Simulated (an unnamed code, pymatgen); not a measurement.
# YGa3Fe2: calculated diffraction lines

Space group P6/mmm (no. 191), a = 5.1981 Å, c = 3.9626 Å.

| site | atom | x | y | z |
| --- | --- | --- | --- | --- |
| 1a | Y | 0 | 0 | 0 |
| 3g | Ga | 0 | 1/2 | 1/2 |
| 2c | Fe | 2/3 | 1/3 | 0 |

The structure is made up (other elements in a known structure type) and was relaxed with DFT (PBEsol) in that symmetry; it need not be stable.

Q: Which lines appear with neutrons of λ = 1.225 Å between 10° and 70°, and how strong are they (lines of intensity 0.5 or more; no thermal factor)?

```tsv
2θ (°)	d (Å)	I	hkl
15.640	4.5017	14.6	100
17.784	3.9626	1.1	001
23.767	2.9744	5.0	101
27.262	2.5990	23.0	110
31.581	2.2508	18.9	200
32.739	2.1733	100.0	111
36.015	1.9813	28.6	002
36.475	1.9571	39.5	201
39.481	1.8134	5.0	102
42.198	1.7015	4.4	210
45.750	1.5757	17.8	112
46.129	1.5634	2.9	211
48.182	1.5006	8.2	300
48.642	1.4872	17.4	202
51.758	1.4033	44.5	301
56.241	1.2995	39.7	220
56.655	1.2908	5.4	212
57.798	1.2674	1.0	103
58.757	1.2485	2.5	310
59.475	1.2348	0.7	221
61.599	1.1962	11.0	302
61.908	1.1908	1.8	311
62.686	1.1775	33.0	113
65.050	1.1392	15.1	203
65.946	1.1254	5.4	400
68.620	1.0866	59.3	222
68.911	1.0826	13.9	401
```

The strongest lines are 111 at 32.74°, 222 at 68.62° and 301 at 51.76°. Calculated with pymatgen: kinematic powder neutron diffraction, constant wavelength, bound coherent scattering lengths of natural elements, Lorentz factor 1/(sin² θ cos θ), nuclear scattering alone.

Intensity goes as |F|² × multiplicity × Lorentz factor, with F = Σ b exp(−B s²) × Σ exp 2πi(hx + ky + lz) over the elements, s = sin θ/λ (b in fm):

| hkl | s (Å⁻¹) | Y: b·T × phase sum | Ga: b·T × phase sum | Fe: b·T × phase sum | abs F | m | L | I |
| --- | --- | --- | --- | --- | --- | --- | --- | --- |
| 111 | 0.230 | 7.75 × (1.00) | 7.29 × (1.00) | 9.45 × (2.00) | 33.9 | 12 | 13.1 | 100.0 |
| 110 | 0.192 | 7.75 × (1.00) | 7.29 × (-1.00) | 9.45 × (2.00) | 19.4 | 6 | 18.5 | 23.0 |
| 102 | 0.276 | 7.75 × (1.00) | 7.29 × (-1.00) | 9.45 × (-1.00) | 9.0 | 12 | 9.3 | 5.0 |

For 111, |F| is 70 % of what all atoms in phase would give; for 102 it is 19 %.

What the underlying runs cost (YGa3Fe2), all on 4 threads of Arm Neoverse V1, shared host:

| program | run | level | atoms | k-mesh | cutoff | wall time |
| --- | --- | --- | --- | --- | --- | --- |
| pymatgen | neutron powder pattern | – | – | – | – | 1.8 s |
| unnamed code | cell relaxation | PBEsol, spin-polarised | 6 | 6×6×6 | 420 eV | 48 s |

[Logs are printed without paths, hosts, clocks, repeated set-up lines and the standing remarks that a program may print on its own settings, such as how far it seeks lower states.]

[A formula made up here can match a known compound.]
